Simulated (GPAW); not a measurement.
Computed results, one entry a study.

**1T-CaI2 monolayer in an electric field**

The cell holds 3 atoms: 2 I and 1 Ca. Cell: a = 4.545 Å, b = 4.545 Å, c = 17.537 Å, α = 90.0°, β = 90.0°, γ = 120.0°. Vacuum lies along c.

```
method                                                                           : GPAW, PAW setups; slab in vacuum (and 2 further levels or steps)
program                                                                          : GPAW 26.7.0
settings of one run                                                              : mode pw, cutoff 400 eV, PBE, k mesh (9, 9), fermi-dirac smearing, smearing width 0.05 eV, nbands 160, dipole on, probe 4.8 Å, vac 7 Å
cost                                                                             : 9 runs, 8.6 min in all on 1 thread of AMD EPYC 9R14 (Zen 4), shared host (the runs of this entry)
notes                                                                            : The layer’s cell and atoms come from the relaxation; spin-orbit coupling and temperature are left out.
work function, both faces (Fermi level placed in the gap by the smearing)        : 4.29 eV
ionisation energy from the upper face (highest filled level on the mesh)         : 6.75 eV
electron affinity from the upper face (lowest empty Kohn-Sham level on the mesh) : 2.81 eV
dipole along the normal                                                          : 3.2e-4 e Å, near the numerical noise
induced dipole per field                                                         : 0.502 e Å per V/Å
out-of-plane polarisability per area, α/(ε0 A)                                   : 5.08 Å
```

The field induces 0.502 e Å per V/Å, a polarisable thickness α/(ε0 A) of 5.08 Å beside 3.54 Å between the outermost nuclei. A perfect conductor would give the distance between its two image planes; a dielectric of thickness t gives t(1 - 1/ε). The levels nearest the Fermi level on the mesh lie 3.94 eV apart, so the slab is gapped there: the smearing puts the Fermi level inside the gap, and from either face the ionisation energy is the work function plus 2.5 eV. Both are Kohn-Sham levels on the mesh, and semilocal gaps are too small, so the affinity tends to come out too large and the ionisation energy too small.

[Logs are printed without paths, hosts, clocks, repeated set-up lines and the standing remarks that a program may print on its own settings, such as how far it seeks lower states.]

[Hosts, paths, dates, database ids (printed as entryN), source tags and the programs' standing remarks are cut or masked in the printed files.]
